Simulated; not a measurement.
# Mo2NO2 MXene bilayer (AA) in a perpendicular field

Aim: how the Mo2NO2 MXene bilayer (AA) screens a field along its normal, and what the field does to its bands. A positive field points along +c.

Calculated with an electronic-structure code; plane-wave DFT, PBE-D4, built-in PAW.

This is a report of a sequence of runs, with most program output left out.

## 1. Starting point

The cell holds 10 atoms: 4 O, 4 Mo and 2 N. Its edges and angles: a = 2.953 Å, b = 2.953 Å, c = 55.185 Å, α = 90.0°, β = 90.0°, γ = 120.0°. Regions: layer 1: Mo2NO2 MXene, 5 atoms (2 O, 2 Mo and 1 N); layer 2: Mo2NO2 MXene, 5 atoms (2 O, 2 Mo and 1 N). Vacuum lies along c.

## 2. Relaxation

The starting cell is a guess, so the in-plane lattice and the atoms are relaxed first, with the slab cut off from its images along the normal.

input.yaml reads:

```yaml
crystal:
  lattice:
    - [2.953236, 0.0, 0.0]
    - [-1.476618, 2.5575773994, 0.0]
    - [0.0, 0.0, 55.1846380234]
  atoms:
    - { symbol: O, position: [0.3333333333, 0.6666666667, 0.3905072276] }
    - { symbol: Mo, position: [0.6666666667, 0.3333333333, 0.4110000912], spin: 1.0 }
    - { symbol: "N", position: [0.0, 0.0, 0.4321158996] }
    - { symbol: Mo, position: [0.3333333333, 0.6666666667, 0.4532317081], spin: 1.0 }
    - { symbol: O, position: [0.6666666667, 0.3333333333, 0.4737245717] }
    - { symbol: O, position: [0.3333333333, 0.6666666667, 0.5262754283] }
    - { symbol: Mo, position: [0.6666666667, 0.3333333333, 0.5467682919], spin: 1.0 }
    - { symbol: "N", position: [0.0, 0.0, 0.5678841004] }
    - { symbol: Mo, position: [0.3333333333, 0.6666666667, 0.5889999088], spin: 1.0 }
    - { symbol: O, position: [0.6666666667, 0.3333333333, 0.6094927724] }
  periodic: [true, true, false]
magnetization:
  spin_polarized: true
kpoints:
  mp_grid: { grid: [12, 12, 1] }
hamiltonian:
  xc: pbe
  dispersion: d4
scf:
  occupations: { method: fermi_dirac, width: 0.05 }
  convergence: { dr2_threshold: 1.0e-09 }
relax:
  f_tol: 0.004
  max_steps: 90
  cell: {}
output:
  write_potential: true
  write_density: true
  volumetric_format: npy
```

On the command line:

```bash
$ dft run input.yaml --threads 4 --pin off --max-ram 12288MiB --backend cpu --events-out ev --progress --plain --runs-dir out
```

Wall time 5.1 min (4 threads of Intel Xeon Platinum 8488C (Sapphire Rapids), shared host); peak memory 1.6 GiB.

The steps of the relaxation:

```csv
step,energy less that of the first step (eV),largest force component (eV/Å),volume (Å³)
1,0.0000,0.9436,416.82
2,-0.5494,1.0928,445.16
3,-0.9999,1.2873,475.78
4,-1.1148,0.3598,477.92
5,-1.1872,0.3220,465.19
6,-1.1990,0.0363,468.73
7,-1.1996,0.0058,468.83
8,-1.1996,0.0046,468.99
9,-1.1996,0.0011,468.96
10*,-1.3039,0.0028,468.96
11,-1.3049,0.0101,471.65
12,-1.3048,0.0030,471.79
13*,-1.3074,0.0030,471.79
```

Relaxation steps marked * repeat the geometry before them on a plane-wave basis chosen anew for their cell, so energy and pressure can jump there.

Forces are held to the 12 operations that the run works with; a distortion that breaks them can't arise in this run.

| cell as run | before | after | change |
| --- | --- | --- | --- |
| a (Å) | 2.953 | 3.142 | +6.4 % |
| b (Å) | 2.953 | 3.142 | +6.4 % |

The atoms that moved most (Å, along periodic axes as changes of fractional coordinates times the final cell, across vacuum about the mean position):

```
atom     dx     dy      dz  length
 O10  0.000  0.000  -0.732   0.732
  O1  0.000  0.000   0.732   0.732
 Mo2  0.000  0.000   0.639   0.639
 Mo9  0.000  0.000  -0.639   0.639
  N8  0.000  0.000  -0.514   0.514
  N3  0.000  0.000   0.514   0.514
 Mo4  0.000  0.000   0.392   0.392
 Mo7  0.000  0.000  -0.392   0.392
```

Final coordinates:

```cif
data_structure
_symmetry_space_group_name_H-M 'P 1'
_symmetry_Int_Tables_number 1
_cell_length_a 3.1420
_cell_length_b 3.1420
_cell_length_c 55.1846
_cell_angle_alpha 90.000
_cell_angle_beta 90.000
_cell_angle_gamma 120.000
_cell_volume 471.79
loop_
_atom_site_label
_atom_site_type_symbol
_atom_site_fract_x
_atom_site_fract_y
_atom_site_fract_z
_atom_site_occupancy
O1 O 0.33333 0.66667 0.40378 1
Mo2 Mo 0.66667 0.33333 0.42258 1
N3 N 0.00000 0.00000 0.44144 1
Mo4 Mo 0.33333 0.66667 0.46034 1
O5 O 0.66667 0.33333 0.47891 1
O6 O 0.33333 0.66667 0.52109 1
Mo7 Mo 0.66667 0.33333 0.53966 1
N8 N 0.00000 0.00000 0.55856 1
Mo9 Mo 0.33333 0.66667 0.57742 1
O10 O 0.66667 0.33333 0.59622 1
```

Numbers from this step:

- energy at zero smearing: -22865.3900 eV

The lattice constant a goes from 2.953 to 3.142 Å.

## 3. Atoms held, field 0, start network

A sawtooth potential applies the field, turning back in the middle of the vacuum. With the dipole correction the typed value is the field outside the slab. The induced dipole is small, so the SCF threshold is tight.

The cell differs from the one that the last finished run ended in (c 55.185 → 28.620 Å).

input.yaml reads:

```yaml
crystal:
  lattice:
    - [3.1419694833, 0.0, 0.0]
    - [-1.5709847417, 2.7210253905, 0.0]
    - [0.0, 0.0, 28.6200000973]
  atoms:
    - { symbol: O, position: [0.3333333333, 0.6666666667, 0.3144654077] }
    - { symbol: Mo, position: [0.6666666667, 0.3333333333, 0.3507179374] }
    - { symbol: "N", position: [0.0, 0.0, 0.3870808504] }
    - { symbol: Mo, position: [0.3333333333, 0.6666666667, 0.4235249683] }
    - { symbol: O, position: [0.6666666667, 0.3333333333, 0.459339098] }
    - { symbol: O, position: [0.3333333333, 0.6666666667, 0.540660902] }
    - { symbol: Mo, position: [0.6666666667, 0.3333333333, 0.5764750317] }
    - { symbol: "N", position: [0.0, 0.0, 0.6129191496] }
    - { symbol: Mo, position: [0.3333333333, 0.6666666667, 0.6492820626] }
    - { symbol: O, position: [0.6666666667, 0.3333333333, 0.6855345923] }
kpoints:
  mp_grid: { grid: [18, 18, 1] }
  band_path:
    path: [[0, 0, 0], [0.5, 0, 0], [0.33333333, 0.33333333, 0], [0, 0, 0]]
    npoints: 16
hamiltonian:
  xc: pbe
  dispersion: d4
scf:
  occupations: { method: fermi_dirac, width: 0.05 }
  convergence: { dr2_threshold: 1.0e-10 }
efield:
  axis: 3
  dipole_correction: true
  ramp_position: 0.97
  ramp_width: 0.06
  amplitude: 0
output:
  dos: { projected: true, e_range: [-6, 5] }
  bader: true
  write_potential: true
  write_density: true
  volumetric_format: npy
  elf: true
```

Run time: 36 s. Hardware: 4 threads; peak memory 1 GiB.

This step gave:

```
energy at zero smearing   : -22865.3931 eV
work function, upper face : 6.106 eV
dipole along the normal   : -1.10e-7 e·Å
```

Running mean over a fixed 2.5 Å (it still follows the layers) of the planar mean; the ramp of the sawtooth is left out. Electron's electrostatic potential energy less the Fermi level against z:

```csv
z (Å),electron's electrostatic potential energy less the Fermi level (eV)
3.5,6.11
4.0,6.11
4.5,6.11
5.0,6.11
5.5,6.11
6.0,6.10
6.5,6.07
7.0,5.92
7.5,4.82
8.0,2.15
8.5,-1.88
9.0,-6.94
9.5,-11.2
10.0,-13.9
10.5,-15.4
11.0,-16.5
11.5,-15.9
12.0,-14.5
12.5,-12.2
13.0,-8.49
13.5,-3.72
14.0,-0.396
14.5,-0.0801
15.0,-2.66
15.5,-7.42
16.0,-11.5
16.5,-14.1
17.0,-15.6
17.5,-16.5
18.0,-15.7
18.5,-14.3
19.0,-12.0
19.5,-8.08
20.0,-3.06
20.5,1.30
21.0,4.32
21.5,5.80
22.0,6.06
22.5,6.10
23.0,6.10
23.5,6.11
24.0,6.11
24.5,6.11
25.0,6.11
```

The density of states has structure finer than the step of the table below, so its rows give means over 0.2 eV, whole bins alone (the curve runs from -6 to 1.99 eV). Peaks (eV: height): -5.92: 25.7, -4.29: 15.6, -4.04: 14.7, 1.20: 27.2, 1.33: 22.9, 1.50: 17.3, 1.75: 19.8.

Table of density of states by energy, zero at the Fermi level; means over each step:

```
energy (eV)  density of states (states/eV a cell)
       -5.8                                  5.21
       -5.6                                  5.79
       -5.4                                  7.01
       -5.2                                  6.52
       -5.0                                  9.32
       -4.8                                  6.30
       -4.6                                  7.87
       -4.4                                  10.5
       -4.2                                  9.82
       -4.0                                  9.93
       -3.8                                  4.21
       -3.6                                  4.20
       -3.4                                  5.36
       -3.2                                  7.97
       -3.0                                  2.79
       -2.8                                  1.28
       -2.6                                 0.842
       -2.4                                 0.161
       -2.2                                 0.522
       -2.0                                  3.94
       -1.8                                  7.46
       -1.6                                  4.69
       -1.4                                  2.99
       -1.2                                  2.48
       -1.0                                  2.55
       -0.8                                  4.66
       -0.6                                  6.27
       -0.4                                  6.55
       -0.2                                  5.22
        0.0                                  5.71
        0.2                                  6.46
        0.4                                     0
        0.6                                     0
        0.8                                  1.39
        1.0                                  1.99
        1.2                                  14.7
        1.4                                  13.6
        1.6                                  15.7
        1.8                                  10.3
```

Projected DOS per atom over height of the atomic layer and energy from the Fermi level. Layers: O Mo N Mo O O Mo N Mo O from below.

Values in states/eV, 22 rows by 10 columns, each cell a mean:
```
0.28 1.73 0.57 1.77 0.29 0.29 1.77 0.57 1.73 0.28
0.32 2.92 0.43 2.87 0.29 0.29 2.87 0.43 2.92 0.32
0.13 1.75 0.08 1.75 0.12 0.12 1.75 0.08 1.75 0.13
0.00 0.20 0.01 0.20 0.00 0.00 0.20 0.01 0.20 0.00
0.05 0.30 0.09 0.30 0.05 0.05 0.30 0.09 0.30 0.05
0.14 1.26 0.29 1.28 0.14 0.14 1.28 0.29 1.26 0.14
0.19 1.26 0.19 1.28 0.19 0.19 1.28 0.19 1.26 0.19
0.33 0.84 0.19 0.84 0.32 0.32 0.84 0.19 0.84 0.33
0.17 0.37 0.08 0.37 0.17 0.17 0.37 0.08 0.37 0.17
0.27 0.51 0.09 0.50 0.28 0.28 0.50 0.09 0.51 0.27
0.62 1.03 0.12 1.06 0.58 0.58 1.06 0.12 1.03 0.62
0.08 0.14 0.02 0.15 0.07 0.07 0.15 0.02 0.14 0.08
0.07 0.02 0.07 0.02 0.10 0.10 0.02 0.07 0.02 0.07
0.40 0.06 0.26 0.06 0.34 0.34 0.06 0.26 0.06 0.40
1.20 0.17 0.58 0.18 1.24 1.24 0.18 0.58 0.17 1.20
0.72 0.20 0.25 0.23 0.67 0.67 0.23 0.25 0.20 0.72
1.44 0.38 0.48 0.42 1.46 1.46 0.42 0.48 0.38 1.44
2.21 0.62 0.39 0.42 1.54 1.54 0.42 0.39 0.62 2.21
1.42 0.52 0.15 0.40 1.12 1.12 0.40 0.15 0.52 1.42
0.90 0.48 0.10 0.64 1.68 1.68 0.64 0.10 0.48 0.90
0.93 0.58 0.16 0.60 0.98 0.98 0.60 0.16 0.58 0.93
1.03 0.90 0.15 0.69 0.61 0.61 0.69 0.15 0.90 1.03
```
Columns: height of the atomic layer (Å) from 9 to 19.6 (not evenly spaced); rows upwards: energy from the Fermi level (eV) from -5.96 to 1.96.

The electronic bands at the labelled points (eV, zero at the Fermi level):

| point | band 43 | band 44 | band 45 | band 46 | band 47 | band 48 | band 49 | band 50 |
| --- | --- | --- | --- | --- | --- | --- | --- | --- |
| Γ | -2.49 | -2.49 | -0.36 | -0.29 | 0.73 | 0.73 | 0.75 | 0.75 |
| halfway | -0.94 | -0.91 | -0.07 | 0.01 | 1.19 | 1.33 | 1.45 | 1.46 |
| M | -0.17 | -0.17 | 0.06 | 0.08 | 1.11 | 1.12 | 1.28 | 1.30 |
| halfway | -0.39 | -0.34 | -0.28 | -0.27 | 1.22 | 1.27 | 1.51 | 1.55 |
| K | -0.73 | -0.73 | -0.73 | -0.70 | 1.50 | 1.50 | 1.63 | 1.63 |
| halfway | -0.91 | -0.80 | 0.18 | 0.18 | 1.31 | 1.34 | 1.51 | 1.51 |
| Γ | -2.49 | -2.49 | -0.36 | -0.29 | 0.73 | 0.73 | 0.75 | 0.75 |

Valence density in the ca plane at fractional y = 0.333, with atoms of Mo and O within 0.2 Å of it. It is the smooth field of the valence electrons, not physical close to the nuclei.

Ten steps, logarithmic in the rise over the least value, from '0' (0.0 e/Å³) to '9' (6.8 e/Å³), each cell a mean:
```
00000000000000001235776443345653111246775433
00000000000000001247998633357985211258997533
00000000000000000258999643358996311369998532
00000000000000001247998533357885211258997533
00000000000000001235665443445543111245665443
00000000000000002344334444554321012344344445
00000000000000012344334455554211012443334555
00000000000000002334444444544321112344444444
```
Columns run along c (16.0 Å, from fractional 0.09 to 0.65 of the cell), rows up along a (3.1 Å). Atoms in or near the plane, at fractional coordinates: Mo at (0.35, 0.67), O at (0.46, 0.67), Mo at (0.58, 0.67).

Electrostatic potential energy in the ca plane at fractional y = 0.333, with atoms of Mo and O within 0.2 Å of it. With pseudopotentials it is smooth inside the atoms' cores, unlike the true potential.

Ten even steps from '0' (-64 eV) to '9' (10 eV), each cell a mean:
```
99999999999999999999986446888888899999875347
99999999999999999999862002789984359999851004
99999999999999999999850001689973148999730003
99999999999999999999862003789885469999851014
99999999999999999999986557888888899999975457
99999999999999999999998888887678999999988888
99999999999999999999999988886668999999999888
99999999999999999999998888887778999999988888
```
Columns run along c (16.0 Å, from fractional 0.05 to 0.61 of the cell; values clipped at the 3rd and 97th percentile), rows up along a (3.1 Å). Atoms in or near the plane, at fractional coordinates: Mo at (0.35, 0.67), O at (0.46, 0.67), Mo at (0.58, 0.67).

ELF in the ca plane at fractional y = 0.333, with atoms of Mo and O within 0.2 Å of it. It is the smooth field of the valence electrons, not physical close to the nuclei.

Ten even steps from '0' (0.00) to '9' (0.86), each cell a mean:
```
12564232125887200113564232125887520000000000
27878422158889610137877422158899841000000000
48648621268479710148648521268479852000000000
26887422148899600126887322158899741000000000
22453232124776201222453232124786420000000000
53112442232221003553112442232221000000000000
64213652342100014664214642342100000000000000
53112442221232003542112442221232100000000000
```
Columns run along c (16.0 Å, from fractional 0.32 to 0.87 of the cell), rows up along a (3.1 Å). Atoms in or near the plane, at fractional coordinates: Mo at (0.35, 0.67), O at (0.46, 0.67), Mo at (0.58, 0.67), O at (0.69, 0.67).

The work function of the upper face is 6.11 eV.

## 4. Atoms held, field 0.03 V/Å

Edit input.yaml of step 3 so:

```diff
@@ -32,6 +32,4 @@
   ramp_width: 0.06
-  amplitude: 0
+  amplitude: 0.03
 output:
-  dos: { projected: true, e_range: [-6, 5] }
-  bader: true
   write_potential: true
@@ -39,2 +37 @@
   volumetric_format: npy
-  elf: true
```

The job ended after 23 s (4 threads; peak memory 0.95 GiB; 88 s of CPU time).

The dipole is 0.0165 e·Å.

## 5. Single point, field -0.03 V/Å

Edit input.yaml of step 4 so:

```diff
@@ -32,3 +32,3 @@
   ramp_width: 0.06
-  amplitude: 0.03
+  amplitude: -0.03
 output:
```

Wall time 22 s (4 threads); peak memory 0.95 GiB; 85 s of CPU time.

The dipole is -0.0165 e·Å.

## 6. Atoms held, field 0.15 V/Å

Edit input.yaml of step 5 so:

```diff
@@ -30,5 +30,5 @@
   dipole_correction: true
-  ramp_position: 0.97
-  ramp_width: 0.06
-  amplitude: -0.03
+  ramp_position: 0.9427
+  ramp_width: 0.1146
+  amplitude: 0.15
 output:
```

Elapsed: 23 s, on 4 threads; peak memory 0.95 GiB.

The dipole is 0.0823 e·Å.

## 7. Single point, field 0.25 V/Å

Edit input.yaml of step 6 so:

```diff
@@ -32,3 +32,3 @@
   ramp_width: 0.1146
-  amplitude: 0.15
+  amplitude: 0.25
 output:
```

Wall time 22 s (4 threads); peak memory 0.94 GiB; 85 s of CPU time.

The dipole is 0.137 e·Å.

## 8. Atoms held, field -0.25 V/Å

Edit input.yaml of step 7 so:

```diff
@@ -32,4 +32,6 @@
   ramp_width: 0.1146
-  amplitude: 0.25
+  amplitude: -0.25
 output:
+  dos: { projected: true, e_range: [-6, 5] }
+  bader: true
   write_potential: true
@@ -37 +39,2 @@
   volumetric_format: npy
+  elf: true
```

Wall time 40 s (4 threads); peak memory 0.97 GiB; 2.6 min of CPU time.

The dipole is -0.137 e·Å.

## 9. Response, atoms held

This step: plane-wave DFT, PBE-D4, built-in PAW; response to a field along the normal, atoms held.

The dipoles give the slope, and the difference of two potentials shows where the field is screened.

This step gave:

```yaml
equivalent_conductor_thickness_p_eps_0ae: 11.61 Å
distance_between_the_outer_atoms: 10.62 Å
```

Table of dipole of the cell by applied field:

```csv
applied field (V/Å),dipole of the cell (e·Å)
-0.250,-0.137
-0.030,-0.0165
0.000,0
0.030,0.0165
0.150,0.0823
0.250,0.137
```

Local field over the applied field, running mean. From the potentials at -0.03 and 0.03 V/Å; running mean over 2.5 Å. The local field over applied field by z:

| z (Å) | local field over applied field |
| --- | --- |
| 4.5 | 1.000 |
| 5.0 | 0.999 |
| 5.5 | 0.998 |
| 6.0 | 0.993 |
| 6.5 | 0.976 |
| 7.0 | 0.927 |
| 7.5 | 0.820 |
| 8.0 | 0.670 |
| 8.5 | 0.494 |
| 9.0 | 0.322 |
| 9.5 | 0.177 |
| 10.0 | 0.0827 |
| 10.5 | 0.0314 |
| 11.0 | 0.0119 |
| 11.5 | 5.6e-4 |
| 12.0 | -0.00460 |
| 12.5 | -0.00356 |
| 13.0 | 0.00157 |
| 13.5 | 0.00424 |
| 14.0 | 0.00637 |
| 14.5 | 0.00654 |
| 15.0 | 0.00494 |
| 15.5 | 0.00227 |
| 16.0 | -0.00225 |
| 16.5 | -0.00517 |
| 17.0 | -8.2e-4 |
| 17.5 | 0.00833 |
| 18.0 | 0.0249 |
| 18.5 | 0.0669 |
| 19.0 | 0.149 |
| 19.5 | 0.283 |
| 20.0 | 0.452 |
| 20.5 | 0.629 |
| 21.0 | 0.787 |
| 21.5 | 0.906 |
| 22.0 | 0.968 |
| 22.5 | 0.990 |
| 23.0 | 0.997 |
| 23.5 | 0.999 |
| 24.0 | 1.000 |

The induced electron density oscillates, so the rows of the table below give means over windows of 1 Å about each position, cut where the curve ends. Its maxima inside the range that stand out by 2 % of the span (Å: e/Å³ per V/Å): 8.3: 0.00366, 9.2: 0.00223, 10.0: 7.5e-4, 11.0: 5.1e-4, 12.1: 1.7e-4, 16.1: 1.3e-4, 17.0: 3.2e-4, 18.2: 8.3e-5, 18.9: 6.7e-5, 19.7: -0.00176. Its minima: 8.9: 0.00176, 9.7: -6.7e-5, 10.4: -8.3e-5, 11.6: -3.2e-4, 12.5: -1.3e-4, 16.5: -1.7e-4, 17.6: -5.1e-4, 18.6: -7.5e-4, 19.4: -0.00223, 20.3: -0.00366.

Electrons, planar mean, per unit field. The induced electron density by z; means over each step:

| z (Å) | induced electron density (e/Å³ per V/Å) |
| --- | --- |
| 5 | 2.4e-6 |
| 6 | 3.5e-5 |
| 7 | 4.1e-4 |
| 8 | 0.00253 |
| 9 | 0.00209 |
| 10 | 3.2e-4 |
| 11 | 2.4e-4 |
| 12 | -7.3e-5 |
| 13 | -5.2e-5 |
| 14 | -3.4e-5 |
| 15 | 6.3e-5 |
| 16 | 1.3e-5 |
| 17 | 4.2e-5 |
| 18 | -2.8e-4 |
| 19 | -8.9e-4 |
| 20 | -0.00275 |
| 21 | -0.00149 |
| 22 | -1.7e-4 |
| 23 | -1.3e-5 |
| 24 | -9.0e-7 |

By hand: between -0.03 and 0.03 V/Å the dipole changes by 0.03292 e·Å, a slope of 0.5487 e·Å²/V. A perfect conductor of thickness t has p = ε₀AEt, so t = 180.95 × 0.5487 / 8.549 = 11.61 Å (e/ε₀ = 180.95 V·Å, A in Å²).

The induced dipole is that of a conductor 11.61 Å thick.

## 10. Relaxing in the field, field 0.1 V/Å

This step: plane-wave DFT, PBE-D4, built-in PAW.

Now the atoms may follow the field. A weak field makes forces of meV/Å to tens of meV/Å, so the force tolerance is set well below the usual one.

Edit input.yaml of step 8 so:

```diff
@@ -17,6 +17,3 @@
 kpoints:
-  mp_grid: { grid: [18, 18, 1] }
-  band_path:
-    path: [[0, 0, 0], [0.5, 0, 0], [0.33333333, 0.33333333, 0], [0, 0, 0]]
-    npoints: 16
+  mp_grid: { grid: [12, 12, 1] }
 hamiltonian:
@@ -32,6 +29,7 @@
   ramp_width: 0.1146
-  amplitude: -0.25
+  amplitude: 0.1
+relax:
+  f_tol: 0.001
+  max_steps: 60
 output:
-  dos: { projected: true, e_range: [-6, 5] }
-  bader: true
   write_potential: true
@@ -39,2 +37 @@
   volumetric_format: npy
-  elf: true
```

Run time: 24 s. Hardware: 4 threads; peak memory 0.78 GiB; 94 s of CPU time.

Hardly anything moved in the relaxation; the energy changed by under 0.2 meV an atom.

This step gave:

* energy at zero smearing: -22865.3947 eV
* dipole along the normal: 0.05608 e·Å

The relaxation took 6 steps and lowered the energy by 6.1e-5 eV; the largest force on the free atoms ends at 1.3e-4 eV/Å.

The dipole is 0.0561 e·Å.

## 11. Field on, atoms free, field -0.1 V/Å

The opposite sign, again from the field-free geometry; the difference of the two cancels what relaxes without a field.

Edit input.yaml of step 10 so:

```diff
@@ -29,3 +29,3 @@
   ramp_width: 0.1146
-  amplitude: 0.1
+  amplitude: -0.1
 relax:
```

Elapsed: 29 s, on 4 threads; peak memory 0.77 GiB.

No atom moved by 0.005 Å in the relaxation.

Numbers from this step:

| Property | Result |
| --- | --- |
| dipole along the normal | -0.05608 e·Å |

The relaxation took 6 steps and lowered the energy by 6.1e-5 eV; the largest force on the free atoms ends at 1.3e-4 eV/Å.

The dipole is -0.0561 e·Å.

(Part 1 of 2 ends here.)

[Logs are printed without paths, hosts, clocks, repeated set-up lines and the standing remarks that a program may print on its own settings, such as how far it seeks lower states.]

[Hosts, paths, dates, database ids (printed as entryN), source tags and the programs' standing remarks are cut or masked in the printed files.]

[Maps of the electrostatic potential energy from the program leave out the sawtooth potential of an applied field or a dipole correction, so their vacuum need not be flat; planar profiles and work functions include it.]

[The density of states shown here was stored with 400 of the rows of the run's finer table, so its peaks can read low, often by over a quarter, or be missed, and its means over a window can be off by a tenth or more.]
